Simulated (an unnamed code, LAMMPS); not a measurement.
## Finding the fault: liquid aqueous KCl at 289 K (120 atoms)

Program: the unnamed code. The cell: 38 O, 76 H, 3 K and 3 Cl.

Input file input.yaml:

```yaml
crystal:
  lattice:
    - [10.881, 0.0, 0.0]
    - [0.0, 10.881, 0.0]
    - [0.0, 0.0, 10.881]
  atoms:
    - { symbol: O, position: [0.34944, 0.42871, 0.72942] }
    - { symbol: H, position: [0.41981, 0.45703, 0.67754] }
    - { symbol: H, position: [0.2704, 0.45637, 0.69157] }
    - { symbol: O, position: [0.37327, 0.88745, 0.33787] }
    - { symbol: H, position: [0.40179, 0.83417, 0.26862] }
    - { symbol: H, position: [0.33606, 0.96436, 0.30402] }
    - { symbol: O, position: [0.78338, 0.34867, 0.37579] }
    - { symbol: H, position: [0.81027, 0.29013, 0.44134] }
    - { symbol: H, position: [0.83483, 0.33625, 0.30066] }
    - { symbol: O, position: [0.81884, 0.19567, 0.95347] }
    - { symbol: H, position: [0.83407, 0.20569, 0.86339] }
    - { symbol: H, position: [0.82638, 0.10692, 0.97612] }
    - { symbol: O, position: [0.12775, 0.09683, 0.01316] }
    - { symbol: H, position: [0.15908, 0.10284, 0.09934] }
    - { symbol: H, position: [0.06136, 0.03341, 0.00906] }
    - { symbol: O, position: [0.53171, 0.734, 0.64051] }
    - { symbol: H, position: [0.58637, 0.78985, 0.68889] }
    - { symbol: H, position: [0.56936, 0.65027, 0.63643] }
    [... 96 atom lines left out ...]
    - { symbol: K, position: [0.2142, 0.30953, 0.90925] }
    - { symbol: K, position: [0.59311, 0.95188, 0.48418] }
    - { symbol: K, position: [0.04496, 0.88169, 0.58476] }
    - { symbol: Cl, position: [0.89765, 0.90142, 0.98745] }
    - { symbol: Cl, position: [0.77253, 0.28433, 0.67905] }
    - { symbol: Cl, position: [0.50392, 0.68743, 0.13128] }
kpoints:
  mp_grid: { grid: [1, 1, 1] }
hamiltonian:
  xc: pbe
scf:
  occupations: { method: fixed }
  eigensolver: { kind: { support_functions: { accuracy: fast } } }
  max_iter: 60
output:
  forces: true
```

Run with:

```console
dft run input.yaml --threads 8 --pin off --max-ram 15872MiB --backend cpu --events-out ev --progress --plain --runs-dir out
```

The program printed:

```text
Error: YAML parse error: error: line 133 column 47: unknown variant `fast`, expected one of low, medium, high
   --> <input>:133:47
    |
131 | scf:
132 |   occupations: { method: fixed }
133 |   eigensolver: { kind: { support_functions: { accuracy: fast } } }
    |                                               ^ unknown variant `fast`, expected one of low, medium, high
134 |   max_iter: 60
135 | output:
    |
```

The job ended after 0.02 s (8 threads of Arm Neoverse V2, shared host; peak memory 0.022 GiB).

**Question.** What is wrong with this input, and how is it mended?

An unknown accuracy word: support_functions.accuracy = "fast".

The fix is to type low, medium or high.

The program refused it before any cycle.

[Logs are printed without paths, hosts, clocks, repeated set-up lines and the standing remarks that a program may print on its own settings, such as how far it seeks lower states.]

[Hosts, paths, dates, database ids (printed as entryN), source tags and the programs' standing remarks are cut or masked in the printed files.]
